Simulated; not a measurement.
# How the conductance of ZrN/ZnO/ZrN changes with thickness, part 2 of 3

How fast does the current through ZrN/ZnO/ZrN fall with each added layer? Both electrodes are ZrN rock salt(111); the barrier is ZnO wurtzite(0001) (whole bilayers). In the first transport cell, after relaxation, the nearest pair of electrode and barrier is Zr–O at 2.08 Å, along the normal, at the lower face and Zr–Zn at 2.98 Å, at a slant, at the upper one. All share a net of side 3.29 Å, which strains the lower electrode by +1.1 % and the barrier by +0.0 %, against typed lattice constants near PBE's. The first steps treat the bulk electrodes alone.

PBE DFT, plane waves, PAW files (the session's first sound run).

So far, transmission at the Fermi level (a spin, zone mean): step 4 (the open system: T(E)) 0.0177. Also channels of the lower lead: step 4 1.38.

**5. Conductance on a fine mesh, atomic planes in the barrier 4, gap between the electrodes 7.8 Å**

System of this step: ZrN/ZnO/ZrN. The cell holds 34 atoms: 16 Zr, 14 N, 2 O and 2 Zn. Its edges and angles: a = 3.290 Å, b = 3.290 Å, c = 58.162 Å, α = 90.0°, β = 90.0°, γ = 120.0°. Regions: left electrode, 15 atoms (8 Zr and 7 N); barrier, 4 atoms (2 O and 2 Zn); right electrode, 15 atoms (8 Zr and 7 N). Vacuum lies along c.

The conductance needs T(E) within ten thermal energies of the Fermi level, on steps under 1.5 kT, and a finer mesh (30×30), since the current can rest on few wavevectors.

The input, input.yaml:

```yaml
crystal:
  lattice:
    - [3.29, 0.0, 0.0]
    - [-1.645, 2.8492235785, 0.0]
    - [0.0, 0.0, 58.1622205552]
  atoms:
    - { symbol: Zr, position: [0.33333333, 0.66666667, 0.120353039] }
    - { symbol: "N", position: [0.66666667, 0.33333333, 0.1429277484] }
    - { symbol: Zr, position: [0.0, 0.0, 0.1655024579] }
    - { symbol: "N", position: [0.33333333, 0.66666667, 0.1880771673] }
    - { symbol: Zr, position: [0.66666667, 0.33333333, 0.2106518767] }
    - { symbol: "N", position: [0.0, 0.0, 0.2332265861] }
    - { symbol: Zr, position: [0.33333333, 0.66666667, 0.2558012955] }
    - { symbol: "N", position: [0.66666667, 0.33333333, 0.2783760049] }
    - { symbol: Zr, position: [0.0, 0.0, 0.3009507144] }
    - { symbol: "N", position: [0.33333333, 0.66666667, 0.3235254238] }
    - { symbol: Zr, position: [0.66666667, 0.33333333, 0.3461001332] }
    - { symbol: "N", position: [0.0, 0.0, 0.3686748426] }
    - { symbol: Zr, position: [0.33333333, 0.66666667, 0.391249552] }
    - { symbol: "N", position: [0.66666667, 0.33333333, 0.4138242614] }
    - { symbol: Zr, position: [0.0, 0.0, 0.4330165328] }
    - { symbol: O, position: [0.0, 0.0, 0.4687701732] }
    - { symbol: Zn, position: [0.33333333, 0.66666667, 0.4806088953] }
    - { symbol: O, position: [0.33333333, 0.66666667, 0.5141385646] }
    - { symbol: Zn, position: [0.0, 0.0, 0.5276725875] }
    - { symbol: Zr, position: [0.33333333, 0.66666667, 0.5670786266] }
    - { symbol: "N", position: [0.66666667, 0.33333333, 0.5861757386] }
    - { symbol: Zr, position: [0.0, 0.0, 0.608750448] }
    - { symbol: "N", position: [0.33333333, 0.66666667, 0.6313251574] }
    - { symbol: Zr, position: [0.66666667, 0.33333333, 0.6538998668] }
    - { symbol: "N", position: [0.0, 0.0, 0.6764745762] }
    - { symbol: Zr, position: [0.33333333, 0.66666667, 0.6990492856] }
    - { symbol: "N", position: [0.66666667, 0.33333333, 0.7216239951] }
    - { symbol: Zr, position: [0.0, 0.0, 0.7441987045] }
    - { symbol: "N", position: [0.33333333, 0.66666667, 0.7667734139] }
    - { symbol: Zr, position: [0.66666667, 0.33333333, 0.7893481233] }
    - { symbol: "N", position: [0.0, 0.0, 0.8119228327] }
    - { symbol: Zr, position: [0.33333333, 0.66666667, 0.8344975421] }
    - { symbol: "N", position: [0.66666667, 0.33333333, 0.8570722516] }
    - { symbol: Zr, position: [0.0, 0.0, 0.879646961] }
kpoints:
  mp_grid: { grid: [12, 12, 1] }
scf:
  occupations: { method: fermi_dirac, width: 0.1 }
  max_iter: 150
hamiltonian:
  xc: pbe
output:
  transmission:
    kmesh: [30, 30]
    e_range: [-0.26, 0.27]
    de: 0.0375
    leads: [[6, 8], [26, 28]]
```

Run with:

```sh
$ dft run input.yaml --threads 4 --pin off --max-ram 12288MiB --backend cpu --events-out ev --progress --plain --runs-dir out
```

The job ended after 4.8 min (4 threads of Arm Neoverse V1, shared host; peak memory 3 GiB).

This step gave:

```yaml
free_energy: -80137.5503 eV
fermi_energy: 12.10 eV
transmission_at_the_fermi_level_a_spin_zone_mean: 0.02849
channels_of_the_lower_lead: 1.387
channels_of_the_upper_lead: 1.387
potential_step_in_the_lower_lead: 32.5 meV
ballistic_conductance_of_the_lower_lead: 1.14e15 S/m²
potential_step_in_the_upper_lead: 34.6 meV
ballistic_conductance_of_the_upper_lead: 1.14e15 S/m²
junction_conductance: 2.40e13 S/m²
error_estimates_by_source_in_the_log_s_order: 0.3, 0.6, 10.4, 46.9, 0.8 %
resistance_area_product_beyond_the_leads: 0.04087 Ω um²
```

One spin. Transmission, zone mean against energy, zero at the Fermi level:

```tsv
energy (eV)	transmission, zone mean
-0.260	0.0204
-0.223	0.0219
-0.185	0.0220
-0.147	0.0221
-0.110	0.0236
-0.072	0.0251
-0.035	0.0303
0.003	0.0285
0.040	0.0324
0.077	0.0315
0.115	0.0335
0.152	0.0366
0.190	0.0364
0.228	0.0372
0.265	0.0394
```

One spin. The open channels, zone mean by energy, zero at the Fermi level:

```tsv
energy (eV)	lower lead	upper lead
-0.260	1.26	1.25
-0.223	1.27	1.27
-0.185	1.26	1.26
-0.147	1.27	1.27
-0.110	1.3	1.29
-0.072	1.34	1.33
-0.035	1.37	1.37
0.003	1.39	1.39
0.040	1.38	1.38
0.077	1.43	1.42
0.115	1.43	1.42
0.152	1.46	1.47
0.190	1.45	1.45
0.228	1.48	1.48
0.265	1.51	1.51
```

Transmission over k1 and k2. At 0.0025 eV from the Fermi level.

Ten even steps from '0' (0.000) to '9' (0.201), each cell a mean:
```
000000222221000000000001000000
000000332233200000000001010000
000000333123320000000001220000
001111333111332111110001213100
123333321100011223333100021100
122233200000000012332211010000
022211100021112000011123000000
003321000129101920000133200000
000234100121111311100133300000
000013200120065530111013300000
000001310029164454292001310000
000000321012104556012100231000
000000333100110433102100143200
000000333100012910192100023320
000000132110001121122100011232
100000012222310000000000132222
100111011233332110000001233332
000131110012222222210133322221
000012310000000013321133300000
000001010000000000232223300000
000000000000000000012223200000
000000011000000000000011000000
```
Columns: k1 (b1) from -0.5 to 0.467; rows upwards: k2 (b2) from -0.5 to 0.467.

G = 2.4e13 S/m² (1/G = 0.0418 Ω µm²). The largest error estimate is 47 %, from the leads' potential steps. In the worse lead the potential repeats within 35 meV, which the program flags as too much for a lead, so G carries that doubt. By hand, Landauer's formula with T at one energy: G = (e²/h) ΣT / A = 3.874e-5 S × 0.0570 / 9.374 Å² = 2.4e13 S/m², with T summed over both spins. The printed value averages T over the Fermi window and is 1.0 times this.

**6. Conductance, 38 atoms**

System of this step: ZrN/ZnO/ZrN. The cell holds 38 atoms: 16 Zr, 14 N, 4 O and 4 Zn. Cell: a = 3.290 Å, b = 3.290 Å, c = 63.501 Å, α = 90.0°, β = 90.0°, γ = 120.0°. Regions: left electrode, 15 atoms (8 Zr and 7 N); barrier, 8 atoms (4 O and 4 Zn); right electrode, 15 atoms (8 Zr and 7 N). Vacuum lies along c.

Barrier layers are added or taken out in the middle, and the relaxed faces stay.

The input, input.yaml:

```yaml
crystal:
  lattice:
    - [3.29, 0.0, 0.0]
    - [-1.645, 2.8492235785, 0.0]
    - [0.0, 0.0, 63.501116907]
  atoms:
    - { symbol: Zr, position: [0.33333333, 0.66666667, 0.1102342816] }
    - { symbol: "N", position: [0.66666667, 0.33333333, 0.1309110081] }
    - { symbol: Zr, position: [0.0, 0.0, 0.1515877346] }
    - { symbol: "N", position: [0.33333333, 0.66666667, 0.1722644611] }
    - { symbol: Zr, position: [0.66666667, 0.33333333, 0.1929411876] }
    - { symbol: "N", position: [0.0, 0.0, 0.2136179142] }
    - { symbol: Zr, position: [0.33333333, 0.66666667, 0.2342946407] }
    - { symbol: "N", position: [0.66666667, 0.33333333, 0.2549713672] }
    - { symbol: Zr, position: [0.0, 0.0, 0.2756480937] }
    - { symbol: "N", position: [0.33333333, 0.66666667, 0.2963248202] }
    - { symbol: Zr, position: [0.66666667, 0.33333333, 0.3170015468] }
    - { symbol: "N", position: [0.0, 0.0, 0.3376782733] }
    - { symbol: Zr, position: [0.33333333, 0.66666667, 0.3583549998] }
    - { symbol: "N", position: [0.66666667, 0.33333333, 0.3790317263] }
    - { symbol: Zr, position: [0.0, 0.0, 0.3966103954] }
    - { symbol: O, position: [0.0, 0.0, 0.429358026] }
    - { symbol: Zn, position: [0.33333333, 0.66666667, 0.4402014001] }
    - { symbol: O, position: [0.33333333, 0.66666667, 0.4709120413] }
    - { symbol: Zn, position: [0.0, 0.0, 0.4821368162] }
    - { symbol: O, position: [0.0, 0.0, 0.5130476911] }
    - { symbol: Zn, position: [0.33333333, 0.66666667, 0.5240389526] }
    - { symbol: O, position: [0.33333333, 0.66666667, 0.5549876704] }
    - { symbol: Zn, position: [0.0, 0.0, 0.5673838118] }
    - { symbol: Zr, position: [0.33333333, 0.66666667, 0.6034767634] }
    - { symbol: "N", position: [0.66666667, 0.33333333, 0.6209682737] }
    - { symbol: Zr, position: [0.0, 0.0, 0.6416450002] }
    - { symbol: "N", position: [0.33333333, 0.66666667, 0.6623217267] }
    - { symbol: Zr, position: [0.66666667, 0.33333333, 0.6829984532] }
    - { symbol: "N", position: [0.0, 0.0, 0.7036751798] }
    - { symbol: Zr, position: [0.33333333, 0.66666667, 0.7243519063] }
    - { symbol: "N", position: [0.66666667, 0.33333333, 0.7450286328] }
    - { symbol: Zr, position: [0.0, 0.0, 0.7657053593] }
    - { symbol: "N", position: [0.33333333, 0.66666667, 0.7863820858] }
    - { symbol: Zr, position: [0.66666667, 0.33333333, 0.8070588124] }
    - { symbol: "N", position: [0.0, 0.0, 0.8277355389] }
    - { symbol: Zr, position: [0.33333333, 0.66666667, 0.8484122654] }
    - { symbol: "N", position: [0.66666667, 0.33333333, 0.8690889919] }
    - { symbol: Zr, position: [0.0, 0.0, 0.8897657184] }
kpoints:
  mp_grid: { grid: [12, 12, 1] }
scf:
  occupations: { method: fermi_dirac, width: 0.1 }
  max_iter: 150
hamiltonian:
  xc: pbe
output:
  transmission:
    kmesh: [30, 30]
    e_range: [-0.26, 0.27]
    de: 0.0375
    leads: [[6, 8], [30, 32]]
```

Wall time 5.4 min (4 threads); peak memory 3.5 GiB.

Numbers from this step:

```
free energy                                         : -87911.1871 eV
Fermi energy                                        : 11.77 eV
transmission at the Fermi level (a spin, zone mean) : 0.01328
potential step in the lower lead                    : 32.2 meV
potential step in the upper lead                    : 38.3 meV
junction conductance                                : 1.14e13 S/m²
error estimates by source, in the log's order       : 1.1, 0.3, 33.4, 62.6, 5.9 %
resistance-area product beyond the leads            : 0.08675 Ω um²
```

One spin. The transmission, zone mean by energy, zero at the Fermi level:

```tsv
energy (eV)	transmission, zone mean
-0.260	0.00193
-0.223	0.00234
-0.185	0.00147
-0.147	0.00352
-0.110	0.00458
-0.072	0.00844
-0.035	0.0116
0.003	0.0133
0.040	0.0139
0.077	0.0265
0.115	0.0289
0.152	0.0298
0.190	0.0296
0.228	0.0316
0.265	0.0426
```

One spin. Open channels, zone mean against energy, zero at the Fermi level:

```tsv
energy (eV)	lower lead	upper lead
-0.260	1.26	1.23
-0.223	1.27	1.27
-0.185	1.26	1.26
-0.147	1.27	1.27
-0.110	1.3	1.27
-0.072	1.34	1.32
-0.035	1.37	1.37
0.003	1.39	1.39
0.040	1.38	1.38
0.077	1.43	1.42
0.115	1.43	1.42
0.152	1.46	1.47
0.190	1.45	1.45
0.228	1.48	1.48
0.265	1.51	1.51
```

Transmission over k1 and k2. At 0.0025 eV from the Fermi level; zeros and values more than six decades under the largest are shown at that floor.

log10 of the mean of each cell; the least values stand at a floor. Values, 12 rows by 16 columns:
```
-6.3 -6.3 -5.2 -4.1 -3.8 -3.9 -4.7 -6.0 -6.3 -6.3 -5.3 -4.5 -4.0 -4.3 -5.1 -5.8
-4.8 -5.4 -5.3 -4.2 -4.0 -4.3 -4.0 -4.2 -5.2 -5.4 -4.8 -4.6 -4.5 -4.2 -4.6 -4.7
-3.7 -4.1 -4.1 -3.5 -3.4 -3.6 -3.6 -3.4 -3.5 -3.9 -4.1 -3.8 -3.8 -4.2 -4.4 -4.0
-3.8 -4.0 -4.3 -3.5 -3.2 -2.4 -2.2 -2.2 -2.6 -3.3 -3.9 -4.3 -3.8 -4.2 -5.0 -4.5
-5.2 -4.6 -4.1 -3.6 -2.8 -1.7 -1.2 -0.9 -0.9 -2.1 -2.8 -3.6 -4.1 -4.7 -5.5 -5.8
-6.3 -6.0 -4.4 -3.5 -3.1 -1.8 -1.0 -0.3 -0.4 -0.8 -1.3 -3.0 -3.5 -4.2 -6.0 -6.3
-6.3 -6.3 -5.6 -4.0 -3.5 -2.7 -2.0 -0.9 -0.4 -0.6 -1.9 -2.3 -3.4 -3.7 -5.1 -5.7
-4.9 -5.4 -4.8 -4.2 -4.1 -3.9 -2.8 -2.2 -1.2 -1.8 -1.3 -2.3 -3.7 -3.8 -4.6 -4.1
-3.8 -4.5 -4.7 -3.9 -3.8 -4.2 -3.7 -3.4 -3.0 -2.5 -2.6 -3.2 -3.4 -3.7 -4.5 -3.8
-4.0 -4.2 -4.2 -4.1 -4.0 -4.0 -4.6 -4.0 -3.6 -3.5 -3.8 -3.5 -3.5 -3.9 -4.8 -4.1
-5.3 -5.1 -4.6 -4.2 -4.8 -5.0 -5.5 -6.0 -5.9 -4.9 -4.5 -4.4 -4.3 -4.9 -5.9 -5.9
-6.3 -5.8 -4.7 -3.9 -3.9 -4.4 -5.6 -6.3 -6.3 -5.7 -4.3 -3.8 -3.7 -4.3 -5.6 -6.3
```
Columns: k1 (b1) from -0.5 to 0.467; rows upwards: k2 (b2) from -0.5 to 0.467.

G = 1.1e13 S/m² (1/G = 0.0876 Ω µm²), 0.48 times the step before of this kind. The largest error estimate is 63 %, from the leads' potential steps. In the worse lead the potential repeats within 38 meV, which the program flags as too much for a lead, so G carries that doubt.

**7. Conductance, atomic planes in the barrier 12, gap between the electrodes 18.48 Å**

System of this step: ZrN/ZnO/ZrN. The cell holds 42 atoms: 16 Zr, 14 N, 6 O and 6 Zn. Cell: a = 3.290 Å, b = 3.290 Å, c = 68.840 Å, α = 90.0°, β = 90.0°, γ = 120.0°. Regions: left electrode, 15 atoms (8 Zr and 7 N); barrier, 12 atoms (6 O and 6 Zn); right electrode, 15 atoms (8 Zr and 7 N). Vacuum lies along c.

The input, input.yaml:

```yaml
crystal:
  lattice:
    - [3.29, 0.0, 0.0]
    - [-1.645, 2.8492235785, 0.0]
    - [0.0, 0.0, 68.8400132587]
  atoms:
    - { symbol: Zr, position: [0.33333333, 0.66666667, 0.1016850472] }
    - { symbol: "N", position: [0.66666667, 0.33333333, 0.1207581875] }
    - { symbol: Zr, position: [0.0, 0.0, 0.1398313277] }
    - { symbol: "N", position: [0.33333333, 0.66666667, 0.158904468] }
    - { symbol: Zr, position: [0.66666667, 0.33333333, 0.1779776083] }
    - { symbol: "N", position: [0.0, 0.0, 0.1970507485] }
    - { symbol: Zr, position: [0.33333333, 0.66666667, 0.2161238888] }
    - { symbol: "N", position: [0.66666667, 0.33333333, 0.235197029] }
    - { symbol: Zr, position: [0.0, 0.0, 0.2542701693] }
    - { symbol: "N", position: [0.33333333, 0.66666667, 0.2733433095] }
    - { symbol: Zr, position: [0.66666667, 0.33333333, 0.2924164498] }
    - { symbol: "N", position: [0.0, 0.0, 0.3114895901] }
    - { symbol: Zr, position: [0.33333333, 0.66666667, 0.3305627303] }
    - { symbol: "N", position: [0.66666667, 0.33333333, 0.3496358706] }
    - { symbol: Zr, position: [0.0, 0.0, 0.3658512236] }
    - { symbol: O, position: [0.0, 0.0, 0.3960591074] }
    - { symbol: Zn, position: [0.33333333, 0.66666667, 0.4060615221] }
    - { symbol: O, position: [0.33333333, 0.66666667, 0.4343903955] }
    - { symbol: Zn, position: [0.0, 0.0, 0.4447446315] }
    - { symbol: O, position: [0.0, 0.0, 0.4732582094] }
    - { symbol: Zn, position: [0.33333333, 0.66666667, 0.4833970422] }
    - { symbol: O, position: [0.33333333, 0.66666667, 0.5119455281] }
    - { symbol: Zn, position: [0.0, 0.0, 0.522299764] }
    - { symbol: O, position: [0.0, 0.0, 0.5508133419] }
    - { symbol: Zn, position: [0.33333333, 0.66666667, 0.5609521747] }
    - { symbol: O, position: [0.33333333, 0.66666667, 0.5895006606] }
    - { symbol: Zn, position: [0.0, 0.0, 0.6009354176] }
    - { symbol: Zr, position: [0.33333333, 0.66666667, 0.6342291756] }
    - { symbol: "N", position: [0.66666667, 0.33333333, 0.6503641294] }
    - { symbol: Zr, position: [0.0, 0.0, 0.6694372697] }
    - { symbol: "N", position: [0.33333333, 0.66666667, 0.6885104099] }
    - { symbol: Zr, position: [0.66666667, 0.33333333, 0.7075835502] }
    - { symbol: "N", position: [0.0, 0.0, 0.7266566905] }
    - { symbol: Zr, position: [0.33333333, 0.66666667, 0.7457298307] }
    - { symbol: "N", position: [0.66666667, 0.33333333, 0.764802971] }
    - { symbol: Zr, position: [0.0, 0.0, 0.7838761112] }
    - { symbol: "N", position: [0.33333333, 0.66666667, 0.8029492515] }
    - { symbol: Zr, position: [0.66666667, 0.33333333, 0.8220223917] }
    - { symbol: "N", position: [0.0, 0.0, 0.841095532] }
    - { symbol: Zr, position: [0.33333333, 0.66666667, 0.8601686723] }
    - { symbol: "N", position: [0.66666667, 0.33333333, 0.8792418125] }
    - { symbol: Zr, position: [0.0, 0.0, 0.8983149528] }
kpoints:
  mp_grid: { grid: [12, 12, 1] }
scf:
  occupations: { method: fermi_dirac, width: 0.1 }
  max_iter: 150
hamiltonian:
  xc: pbe
output:
  transmission:
    kmesh: [30, 30]
    e_range: [-0.26, 0.27]
    de: 0.0375
    leads: [[6, 8], [34, 36]]
```

Run time: 7.1 min. Hardware: 4 threads; peak memory 4.1 GiB.

G = 6.1e12 S/m² (1/G = 0.164 Ω µm²), 0.54 times the step before of this kind. The largest error estimate is 58 %, from the leads' potential steps. In the worse lead the potential repeats within 32 meV, which the program flags as too much for a lead, so G carries that doubt.

**8. Conductance on a fine mesh, atomic planes in the barrier 16, gap between the electrodes 23.81 Å**

System of this step: ZrN/ZnO/ZrN. The cell holds 46 atoms: 16 Zr, 14 N, 8 O and 8 Zn. Its edges and angles: a = 3.290 Å, b = 3.290 Å, c = 74.179 Å, α = 90.0°, β = 90.0°, γ = 120.0°. Regions: left electrode, 15 atoms (8 Zr and 7 N); barrier, 16 atoms (8 O and 8 Zn); right electrode, 15 atoms (8 Zr and 7 N). Vacuum lies along c.

The input, input.yaml:

```yaml
crystal:
  lattice:
    - [3.29, 0.0, 0.0]
    - [-1.645, 2.8492235785, 0.0]
    - [0.0, 0.0, 74.1789096105]
  atoms:
    - { symbol: Zr, position: [0.33333333, 0.66666667, 0.0943664451] }
    - { symbol: "N", position: [0.66666667, 0.33333333, 0.1120668297] }
    - { symbol: Zr, position: [0.0, 0.0, 0.1297672142] }
    - { symbol: "N", position: [0.33333333, 0.66666667, 0.1474675988] }
    - { symbol: Zr, position: [0.66666667, 0.33333333, 0.1651679834] }
    - { symbol: "N", position: [0.0, 0.0, 0.182868368] }
    - { symbol: Zr, position: [0.33333333, 0.66666667, 0.2005687526] }
    - { symbol: "N", position: [0.66666667, 0.33333333, 0.2182691372] }
    - { symbol: Zr, position: [0.0, 0.0, 0.2359695218] }
    - { symbol: "N", position: [0.33333333, 0.66666667, 0.2536699063] }
    - { symbol: Zr, position: [0.66666667, 0.33333333, 0.2713702909] }
    - { symbol: "N", position: [0.0, 0.0, 0.2890706755] }
    - { symbol: Zr, position: [0.33333333, 0.66666667, 0.3067710601] }
    - { symbol: "N", position: [0.66666667, 0.33333333, 0.3244714447] }
    - { symbol: Zr, position: [0.0, 0.0, 0.3395197262] }
    - { symbol: O, position: [0.0, 0.0, 0.3675534508] }
    - { symbol: Zn, position: [0.33333333, 0.66666667, 0.3768359594] }
    - { symbol: O, position: [0.33333333, 0.66666667, 0.403125912] }
    - { symbol: Zn, position: [0.0, 0.0, 0.4127349201] }
    - { symbol: O, position: [0.0, 0.0, 0.4391962834] }
    - { symbol: Zn, position: [0.33333333, 0.66666667, 0.4486053916] }
    - { symbol: O, position: [0.33333333, 0.66666667, 0.4750991505] }
    - { symbol: Zn, position: [0.0, 0.0, 0.4847081586] }
    - { symbol: O, position: [0.0, 0.0, 0.5111695219] }
    - { symbol: Zn, position: [0.33333333, 0.66666667, 0.5205786301] }
    - { symbol: O, position: [0.33333333, 0.66666667, 0.547072389] }
    - { symbol: Zn, position: [0.0, 0.0, 0.556681397] }
    - { symbol: O, position: [0.0, 0.0, 0.5831427604] }
    - { symbol: Zn, position: [0.33333333, 0.66666667, 0.5925518686] }
    - { symbol: O, position: [0.33333333, 0.66666667, 0.6190456275] }
    - { symbol: Zn, position: [0.0, 0.0, 0.629657388] }
    - { symbol: Zr, position: [0.33333333, 0.66666667, 0.6605548864] }
    - { symbol: "N", position: [0.66666667, 0.33333333, 0.6755285553] }
    - { symbol: Zr, position: [0.0, 0.0, 0.6932289399] }
    - { symbol: "N", position: [0.33333333, 0.66666667, 0.7109293245] }
    - { symbol: Zr, position: [0.66666667, 0.33333333, 0.7286297091] }
    - { symbol: "N", position: [0.0, 0.0, 0.7463300937] }
    - { symbol: Zr, position: [0.33333333, 0.66666667, 0.7640304782] }
    - { symbol: "N", position: [0.66666667, 0.33333333, 0.7817308628] }
    - { symbol: Zr, position: [0.0, 0.0, 0.7994312474] }
    - { symbol: "N", position: [0.33333333, 0.66666667, 0.817131632] }
    - { symbol: Zr, position: [0.66666667, 0.33333333, 0.8348320166] }
    - { symbol: "N", position: [0.0, 0.0, 0.8525324012] }
    - { symbol: Zr, position: [0.33333333, 0.66666667, 0.8702327858] }
    - { symbol: "N", position: [0.66666667, 0.33333333, 0.8879331703] }
    - { symbol: Zr, position: [0.0, 0.0, 0.9056335549] }
kpoints:
  mp_grid: { grid: [12, 12, 1] }
scf:
  occupations: { method: fermi_dirac, width: 0.1 }
  max_iter: 150
hamiltonian:
  xc: pbe
output:
  transmission:
    kmesh: [30, 30]
    e_range: [-0.26, 0.27]
    de: 0.0375
    leads: [[6, 8], [38, 40]]
```

Run time: 8.2 min. Hardware: 4 threads; peak memory 4.7 GiB.

One spin. Transmission, zone mean against energy, zero at the Fermi level:

```tsv
energy (eV)	transmission, zone mean
-0.260	5.8e-4
-0.223	8.9e-5
-0.185	1.6e-4
-0.147	9.7e-4
-0.110	0.00197
-0.072	0.00118
-0.035	0.00167
0.003	0.00362
0.040	0.00197
0.077	0.00271
0.115	0.00269
0.152	0.00260
0.190	0.00297
0.228	0.00281
0.265	0.00336
```

G = 1.8e12 S/m² (1/G = 0.548 Ω µm²), 0.30 times the step before of this kind. The largest error estimate is 46 %, from the leads' potential steps. In the worse lead the potential repeats within 41 meV, which the program flags as too much for a lead, so G carries that doubt.

(Part 2 of 3 ends here.)

[Logs are printed without paths, hosts, clocks, repeated set-up lines and the standing remarks that a program may print on its own settings, such as how far it seeks lower states.]

[Hosts, paths, dates, database ids (printed as entryN), source tags and the programs' standing remarks are cut or masked in the printed files.]
